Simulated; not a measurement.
## NbB2/SiC/Mg: conductance against the thickness of the layer

How fast does the current through NbB2/SiC/Mg fall with each added layer? The lower electrode is NbB2 AlB2(0001), the upper one Mg hcp(0001); the barrier is SiC wurtzite(0001) (whole bilayers). In the first transport cell, after relaxation, the nearest pair of electrode and barrier is Nb–C at 2.17 Å, along the normal, at the lower face and Mg–Si at 2.92 Å, at a slant, at the upper one. All share a net of side 3.09 Å, which strains the lower electrode by -0.6 %, the upper one by -3.1 % and the barrier by +0.0 %, against typed lattice constants near PBE's. The first steps treat the bulk electrodes alone.

Calculated with an electronic-structure code; PBE DFT, plane waves, PAW files, in the first sound run; inputs show where later runs differ.

**1. Set-up**

Symmetry: P6/mmm, No. 191, hexagonal system. The conventional cell has a = 3.090 Å, b = 3.090 Å, c = 3.335 Å, α = 90.00°, β = 90.00°, γ = 120.00°. Nearest to Nb lie 12 B at 2.44 Å. B has 3 B at 1.78 Å and 6 Nb at 2.44 Å nearest. Farther neighbours are not listed.

**2. Layer spacing of the electrode, 3 atoms, electrode NbB2 AlB2(0001)**

The electrode is held to the junction's net and relaxed along the normal; its spacing is used for the ideal lead layers.

Contents of input.yaml:

```yaml
crystal:
  lattice:
    - [3.09, 0.0, 0.0]
    - [-1.545, 2.6760184977, 0.0]
    - [0.0, 0.0, 3.3349453376]
  atoms:
    - { symbol: Nb, position: [0.0, 0.0, 0.0] }
    - { symbol: B, position: [0.3333333333, 0.6666666667, 0.5] }
    - { symbol: B, position: [0.6666666667, 0.3333333333, 0.5] }
kpoints:
  mp_grid: { grid: [12, 12, 9] }
scf:
  occupations: { method: fermi_dirac, width: 0.1 }
  max_iter: 150
hamiltonian:
  xc: pbe
relax:
  f_tol: 0.01
  max_steps: 40
  cell: { fix: [a, b, angles] }
```

On the command line:

```console
> dft run input.yaml --threads 4 --pin off --max-ram 10240MiB --backend cpu --events-out ev --progress --plain --runs-dir out
```

Numbers of over 12 decimals in the logs are rounded to 6 here.

The log of the run:

```text
Engine: dft, aarch64-unknown-linux-gnu
Pseudopotentials: kind: paw
Pseudopotential: Nb, paw, valence charge 13, recommended cutoff 420 eV (normal), Nb.paw
Pseudopotential: B, paw, valence charge 3, recommended cutoff 420 eV (normal), B.paw
Functional definition: PBE
  parameter kappa = 0.804
  parameter beta = 0.066725
  exchange = pbe_x(kappa = kappa, mu = beta*pi^2/3)
  correlation = pbe_c(beta = beta)
Crystal: 3 atoms, lattice volume = 27.576 Å³
Basis set: ecut = 420 eV, 551 PW (Γ), exchange–correlation on 48×48×48 points (8 copies of the dense FFT grid, shifted against one another)
Bands: 14, of which v1, the nominal top of the filled ones, is band 10 counted from 1 (9 counted from 0)
Symmetry: 24 space group operations
Space group: P6/mmm (ITA 191), of the structure as read, at distance tolerance 3.0e-5 Å
k-points: 95 of 1296
Non-local potential: Nb, projectors of the file, l = 0: 3, l = 1: 2, l = 2: 2, l = 3: 1
Non-local potential: B, projectors of the file, l = 0: 2, l = 1: 2, l = 2: 1
PAW form: soft (Blöchl's): semilocal exchange-correlation on the pseudo side does not see the compensation charge
PAW one-centre angular grid: Nb, 590 points (default); XC on 64 Gauss nodes
PAW one-centre angular grid: B, 110 points (default); XC on 64 Gauss nodes
Initial density: superposition of atomic densities (neutral atoms: chi_scale 0, normalization atom), corrected by the library's trained network
Initial wavefunctions: pseudopotential atomic-orbital guess
Functional: x = pbe(κ = 0.804, μ = 0.219515), c = pbe(β = 0.066725)
SCF iter   1: F=—  HF=-4866.321147 eV  |F-HF|=—  |Δ(HF+E_count)|=         —  Δρ=1.36e-3  dr2=2.69e-4  ethr=1.77e-3  ⟨swp⟩=5.1  Hψ=7091  notcnv=0
preconditioner: auto → none  [metal: Δε(μ)=0.010 eV  Ē_g=9.358 eV  σ=0.100 eV  W_gap=0.02  n_scr=8 (ndim 8)  ℏωp=23.5 eV  f_vac=0.000  D(μ)=1.04/eV (n_scr^D=8)  sad-step TF]
SCF iter   2: F=—  HF=-4866.320918 eV  |F-HF|=—  |Δ(HF+E_count)|=   2.28e-4  Δρ=7.67e-4  dr2=1.12e-4  ethr=1.41e-6  ⟨swp⟩=2.0  Hψ=2440  notcnv=0
SCF iter   3: F=—  HF=-4866.320926 eV  |F-HF|=—  |Δ(HF+E_count)|=   8.22e-6  Δρ=2.50e-4  dr2=1.10e-5  ethr=5.90e-7  ⟨swp⟩=2.0  Hψ=2147  notcnv=0
SCF iter   4: F=—  HF=-4866.320922 eV  |F-HF|=—  |Δ(HF+E_count)|=   4.25e-6  Δρ=7.55e-5  dr2=7.38e-7  ethr=5.78e-8  ⟨swp⟩=2.0  Hψ=2111  notcnv=0
iter 5 did not close the SCF: its close was put off for the readings that it lacked (scf_convergence_deferred on its scf_iter line)
SCF iter   5: F=-4866.320922 eV  HF=-4866.320922 eV  |F-HF|=2.70e-8  |Δ(HF+E_count)|=   2.68e-7  Δρ=1.35e-5  dr2=3.59e-8  ethr=3.88e-9  ⟨swp⟩=2.0  Hψ=2238  notcnv=0
SCF iter   6: F=-4866.320922 eV  HF=-4866.320922 eV  |F-HF|=8.19e-10  |Δ(HF+E_count)|=   1.55e-8  Δρ=3.11e-6  dr2=1.24e-9  ethr=1.89e-10  ⟨swp⟩=1.9  Hψ=4445  notcnv=0
SCF 1 converged in 6 iterations: F = -4866.320922 eV  dr2 = 1.24e-9
  greatest PAW one-centre occupation: 0.998 electrons in one spin orbital (limit 2), on the Nb atom at site 0 (counted from 0), in its partial waves of l = 0
relax step   1: F+E_penalty+E_count = -4866.32092193 eV  Δ(F+E_penalty+E_count) = +0.000e0 eV  max|allowed force component| = 1.727e-16 eV/Å  Δτ_max = 0.0000 Å  P = +3.120 GPa  Ω = 27.576 Å³  fix = [a, b, alpha, beta, gamma]  reactions: a +3.809, b +3.809 GPa  (6 SCF iters, dr2 threshold 1.00e-7 eV, accepted)
Crystal: 3 atoms, lattice volume = 27.715 Å³
Basis set: ecut = 420 eV, 563 PW (Γ), exchange–correlation on 48×48×48 points (8 copies of the dense FFT grid, shifted against one another)
Initial density: handed on by an earlier stage of this run
Initial wavefunctions: those handed on with the density
iter 1 solved again at ethr=1.85e-6 eV; its pass at ethr=3.10e-3 eV (dr2=3.51e-4 eV) is discarded
SCF iter   1: F=—  HF=-4866.321385 eV  |F-HF|=—  |Δ(HF+E_count)|=         —  Δρ=8.34e-4  dr2=3.73e-4  ethr=1.85e-6  ⟨swp⟩=2.0  Hψ=8270  notcnv=0
preconditioner: auto → none  [metal: Δε(μ)=0.008 eV  Ē_g=9.310 eV  σ=0.100 eV  W_gap=0.02  n_scr=8 (ndim 8)  ℏωp=23.4 eV  f_vac=0.000  D(μ)=1.04/eV (n_scr^D=8)]
SCF iter   2: F=—  HF=-4866.321299 eV  |F-HF|=—  |Δ(HF+E_count)|=   8.55e-5  Δρ=3.29e-4  dr2=4.31e-5  ethr=1.85e-6  ⟨swp⟩=2.2  Hψ=1672  notcnv=0
SCF iter   3: F=—  HF=-4866.321288 eV  |F-HF|=—  |Δ(HF+E_count)|=   1.15e-5  Δρ=7.48e-5  dr2=1.31e-6  ethr=2.27e-7  ⟨swp⟩=2.1  Hψ=1584  notcnv=0
iter 4 did not close the SCF: its close was put off for the readings that it lacked (scf_convergence_deferred on its scf_iter line)
SCF iter   4: F=-4866.321288 eV  HF=-4866.321288 eV  |F-HF|=2.49e-9  |Δ(HF+E_count)|=   1.83e-7  Δρ=1.29e-5  dr2=2.04e-8  ethr=6.91e-9  ⟨swp⟩=2.3  Hψ=1841  notcnv=0
iter 5 did not close the SCF: its close was put off for the readings that it lacked (scf_convergence_deferred on its scf_iter line)
SCF iter   5: F=-4866.321288 eV  HF=-4866.321288 eV  |F-HF|=1.31e-10  |Δ(HF+E_count)|=   4.84e-9  Δρ=1.94e-6  dr2=5.62e-10  ethr=1.07e-10  ⟨swp⟩=2.3  Hψ=2236  notcnv=0
SCF iter   6: F=-4866.321288 eV  HF=-4866.321288 eV  |F-HF|=2.73e-12  |Δ(HF+E_count)|=  1.00e-10  Δρ=2.28e-7  dr2=9.33e-12  ethr=2.96e-12  ⟨swp⟩=1.0  Hψ=3614  notcnv=0
SCF 2 converged in 6 iterations: F = -4866.321288 eV  dr2 = 9.33e-12
relax step   2: F+E_penalty+E_count = -4866.32128767 eV  Δ(F+E_penalty+E_count) = -3.657e-4 eV  max|allowed force component| = 1.110e-16 eV/Å  Δτ_max = 0.0000 Å  P = +1.735 GPa  Ω = 27.715 Å³  energy of the carried Pulay correction = -1.738e-4 eV  fix = [a, b, alpha, beta, gamma]  reactions: a +2.842, b +2.842 GPa  (6 SCF iters, dr2 threshold 3.00e-7 eV, accepted)
Crystal: 3 atoms, lattice volume = 27.685 Å³
iter 1 solved again at ethr=8.81e-8 eV; its pass at ethr=3.10e-3 eV (dr2=1.67e-5 eV) is discarded
SCF iter   1: F=—  HF=-4866.321376 eV  |F-HF|=—  |Δ(HF+E_count)|=         —  Δρ=1.81e-4  dr2=1.74e-5  ethr=8.81e-8  ⟨swp⟩=2.0  Hψ=8099  notcnv=0
preconditioner: auto → none  [metal: Δε(μ)=0.016 eV  Ē_g=9.333 eV  σ=0.100 eV  W_gap=0.04  n_scr=8 (ndim 8)  ℏωp=23.4 eV  f_vac=0.000  D(μ)=1.04/eV (n_scr^D=8)]
SCF iter   2: F=—  HF=-4866.321371 eV  |F-HF|=—  |Δ(HF+E_count)|=   4.31e-6  Δρ=7.12e-5  dr2=2.01e-6  ethr=8.81e-8  ⟨swp⟩=2.1  Hψ=1654  notcnv=0
iter 3 did not close the SCF: its close was put off for the readings that it lacked (scf_convergence_deferred on its scf_iter line)
SCF iter   3: F=-4866.321371 eV  HF=-4866.321371 eV  |F-HF|=3.10e-8  |Δ(HF+E_count)|=   4.84e-7  Δρ=1.62e-5  dr2=6.14e-8  ethr=1.06e-8  ⟨swp⟩=2.1  Hψ=1584  notcnv=0
iter 4 did not close the SCF: its close was put off for the readings that it lacked (scf_convergence_deferred on its scf_iter line)
SCF iter   4: F=-4866.321371 eV  HF=-4866.321371 eV  |F-HF|=1.03e-10  |Δ(HF+E_count)|=   8.70e-9  Δρ=2.75e-6  dr2=9.37e-10  ethr=3.23e-10  ⟨swp⟩=2.3  Hψ=1851  notcnv=0
iter 5 did not close the SCF: its close was put off for the readings that it lacked (scf_convergence_deferred on its scf_iter line)
SCF iter   5: F=-4866.321371 eV  HF=-4866.321371 eV  |F-HF|=4.55e-12  |Δ(HF+E_count)|=  2.13e-10  Δρ=4.13e-7  dr2=2.56e-11  ethr=4.93e-12  ⟨swp⟩=2.3  Hψ=2229  notcnv=0
SCF iter   6: F=-4866.321371 eV  HF=-4866.321371 eV  |F-HF|=9.09e-13  |Δ(HF+E_count)|=  5.46e-12  Δρ=5.08e-8  dr2=4.85e-13  ethr=1.00e-12  ⟨swp⟩=1.0  Hψ=3040  notcnv=0
SCF 3 converged in 6 iterations: F = -4866.321371 eV  dr2 = 4.85e-13
relax step   3: F+E_penalty+E_count = -4866.32137085 eV  Δ(F+E_penalty+E_count) = -8.319e-5 eV  max|allowed force component| = 1.234e-16 eV/Å  Δτ_max = 0.0000 Å  P = +2.031 GPa  Ω = 27.685 Å³  energy of the carried Pulay correction = -1.363e-4 eV  fix = [a, b, alpha, beta, gamma]  reactions: a +3.049, b +3.049 GPa  (6 SCF iters, dr2 threshold 3.00e-7 eV, accepted)
Initial wavefunctions: pseudopotential atomic-orbital guess (no wavefunctions were taken with the density)
iter 1 solved again at ethr=2.48e-8 eV; its pass at ethr=3.10e-3 eV (dr2=4.70e-6 eV) is discarded
SCF iter   1: F=—  HF=-4866.321534 eV  |F-HF|=—  |Δ(HF+E_count)|=         —  Δρ=2.57e-5  dr2=9.18e-9  ethr=2.48e-8  ⟨swp⟩=3.0  Hψ=10607  notcnv=0
preconditioner: auto → none  [metal: Δε(μ)=0.015 eV  Ē_g=9.332 eV  σ=0.100 eV  W_gap=0.04  n_scr=8 (ndim 8)  ℏωp=23.4 eV  f_vac=0.000  D(μ)=1.04/eV (n_scr^D=8)]
SCF iter   2: F=—  HF=-4866.321533 eV  |F-HF|=—  |Δ(HF+E_count)|=   6.19e-7  Δρ=1.29e-5  dr2=2.27e-9  ethr=4.83e-11  ⟨swp⟩=2.2  Hψ=2151  notcnv=0
SCF iter   3: F=—  HF=-4866.321533 eV  |F-HF|=—  |Δ(HF+E_count)|=   6.00e-8  Δρ=4.40e-7  dr2=4.19e-11  ethr=1.19e-11  ⟨swp⟩=2.0  Hψ=1854  notcnv=0
iter 4 did not close the SCF: its close was put off for the readings that it lacked (scf_convergence_deferred on its scf_iter line)
SCF iter   4: F=-4866.321533 eV  HF=-4866.321533 eV  |F-HF|=9.09e-13  |Δ(HF+E_count)|=  5.46e-12  Δρ=9.33e-8  dr2=1.41e-12  ethr=1.00e-12  ⟨swp⟩=1.2  Hψ=1413  notcnv=0
iter 5 did not close the SCF: its close was put off for the readings that it lacked (scf_convergence_deferred on its scf_iter line)
SCF iter   5: F=-4866.321533 eV  HF=-4866.321533 eV  |F-HF|=1.82e-12  |Δ(HF+E_count)|=  2.73e-12  Δρ=1.20e-8  dr2=2.39e-14  ethr=1.00e-12  ⟨swp⟩=1.0  Hψ=1330  notcnv=0
iter 6 did not close the SCF: its close was put off for the readings that it lacked (scf_convergence_deferred on its scf_iter line)
SCF iter   6: F=-4866.321533 eV  HF=-4866.321533 eV  |F-HF|=0.00e0  |Δ(HF+E_count)|=  9.09e-13  Δρ=3.72e-9  dr2=1.41e-15  ethr=1.00e-12  ⟨swp⟩=1.0  Hψ=1330  notcnv=0
iter 7 did not close the SCF: its close was put off for the readings that it lacked (scf_convergence_deferred on its scf_iter line)
SCF iter   7: F=-4866.321533 eV  HF=-4866.321533 eV  |F-HF|=1.82e-12  |Δ(HF+E_count)|=  1.82e-12  Δρ=6.71e-10  dr2=8.41e-17  ethr=1.00e-12  ⟨swp⟩=1.0  Hψ=1330  notcnv=0
SCF iter   8: F=-4866.321533 eV  HF=-4866.321533 eV  |F-HF|=0.00e0  |Δ(HF+E_count)|=  3.64e-12  Δρ=1.27e-10  dr2=3.97e-18  ethr=1.00e-12  ⟨swp⟩=1.5  Hψ=3135  notcnv=0
SCF 4 converged in 8 iterations: F = -4866.321533 eV  dr2 = 3.97e-18
relax step   4: F+E_penalty+E_count = -4866.32153307 eV  Δ(F+E_penalty+E_count) = -1.622e-4 eV  max|allowed force component| = 2.344e-16 eV/Å  Δτ_max = 0.0000 Å  P = +2.037 GPa  Ω = 27.685 Å³  fix = [a, b, alpha, beta, gamma]  reactions: a +3.053, b +3.053 GPa  stress off target by 5.41e-3 GPa on what of the cell is left free  SCF on the basis re-selected at this cell (its energy is not comparable with the rows above)  (8 SCF iters)
basis re-selected at this cell: Δ(F+E_penalty+E_count) = -1.622e-4 eV, ΔP = +0.007 GPa vs the last step (what re-selecting the basis moved, of the pressure what is left beyond the Pulay correction that the steps carried, after the strain that the cell walked since its last selection, with what the two solves' SCF thresholds leave and, on support functions, any second-order correction that the steps lacked; it is no m [...]
SCF converged after 8 iterations
Free energy (F): -4866.321533 eV
Harris-Foulkes:  -4866.321533 eV  (|F-HF|=0.00e0)
Internal energy: -4866.288242 eV  (E = F + TS)
E sigma→0 (E₀):  -4866.304887 eV
Entropy (-TS):   -0.033291 eV (-11.097 meV/atom)
Fermi energy:    18.439422 eV
--- Per-component energies (eV) ---
  E_band       = -19.410870
  E_kinetic    = 497.679656
  E_local      = -708.116511  (includes V_loc(G=0)·N_el)
  E_nonlocal   = 140.590001
  E_hartree    = 228.016005
  E_xc         = -242.702245
  E_vxc        = -293.193239  (∫ρ·V_xc dr)
  E_paw        = -3230.332242  (= ΣΔE_a)
  E_vpaw       = -112.402791  (= ΣTr[D̂ρ^β])
  E_aug_tail   = 0.000004  (compensation charges beyond the density's cutoff)
  E_ewald      = -1551.422909
  E_smearing   = -0.033291  (= −TS)
  E_closure    = 0.000000  (closes the sum)
  Σ components = -4866.321533   (vs F -4866.321533, Δ=0.00e0)
--- Forces (eV/Å), atoms counted from 1 ---
  atom   1  Nb    -0.00000000    -0.00000000     0.00000000
  atom   2  B     -0.00000000    -0.00000000     0.00000000
  atom   3  B     -0.00000000     0.00000000     0.00000000
  max |Σ_I F_I| component: 7.40e-17 eV/Å
--- Stress (GPa, compression-positive) ---
        3.053217      -0.000000       0.000000
       -0.000000       3.053217       0.000000
        0.000000       0.000000       0.005412
  P = ⅓ Tr σ = 2.0373 GPa (20.373 kbar)
--- Relaxed structure (3 steps of the walk, 3 accepted, 1 SCFs on fresh bases) ---
  F+E_penalty+E_count = -4866.32153307 eV   max|allowed force component| = 2.344e-16 eV/Å   (the final SCF, on the basis selected at the relaxed cell)
  cell:  # Å, volume = 27.6850 Å³
    - [3.090000, 0, 0.0]
    - [-1.545000, 2.676018, 0.0]
    - [0.0, 0.0, 3.348083]
  atoms:
    - { symbol: Nb, position: [0, 0, 0.0] }
    - { symbol: B, position: [0.333333, 0.666667, 0.5] }
    - { symbol: B, position: [0.666667, 0.333333, 0.5] }
```

It took 2.1 s on 4 threads of Arm Neoverse V2, shared host; peak memory 0.35 GiB.

Step by step:

| step | energy less that of the first step (eV) | largest force component (eV/Å) | pressure (GPa) | volume (Å³) |
| --- | --- | --- | --- | --- |
| 1 | 0.0000 | 0.0000 | 3.12 | 27.58 |
| 2 | -0.0004 | 0.0000 | 1.73 | 27.71 |
| 3 | -0.0004 | 0.0000 | 2.03 | 27.68 |
| 4* | -0.0006 | 0.0000 | 2.04 | 27.68 |

Relaxation steps marked * repeat the geometry before them on a plane-wave basis chosen anew for their cell, so energy and pressure can jump there.

The run keeps the 24 symmetry operations that it works with, so distortions that break them were not tested.

| conventional cell, symmetrised | before | after | change |
| --- | --- | --- | --- |
| a (Å) | 3.090 | 3.090 | +0.0 % |
| b (Å) | 3.090 | 3.090 | +0.0 % |
| c (Å) | 3.335 | 3.348 | +0.4 % |
| volume (Å³/atom) | 9.19 | 9.23 | +0.4 % |

The relaxed structure:

```cif
data_structure
_symmetry_space_group_name_H-M 'P 1'
_symmetry_Int_Tables_number 1
_cell_length_a 3.0900
_cell_length_b 3.0900
_cell_length_c 3.3481
_cell_angle_alpha 90.000
_cell_angle_beta 90.000
_cell_angle_gamma 120.000
_cell_volume 27.68
loop_
_atom_site_label
_atom_site_type_symbol
_atom_site_fract_x
_atom_site_fract_y
_atom_site_fract_z
_atom_site_occupancy
Nb1 Nb 0.00000 0.00000 0.00000 1
B2 B 0.33333 0.66667 0.50000 1
B3 B 0.66667 0.33333 0.50000 1
```

Numbers from this step:

```yaml
free_energy: -4866.3215 eV
fermi_energy: 18.44 eV
pressure: 2.037 GPa
```

The cell grew by 0.4 % in volume.

(Part 1 of 6 ends here.)

[Logs are printed without paths, hosts, clocks, repeated set-up lines and the standing remarks that a program may print on its own settings, such as how far it seeks lower states.]

[Hosts, paths, dates, database ids (printed as entryN), source tags and the programs' standing remarks are cut or masked in the printed files.]
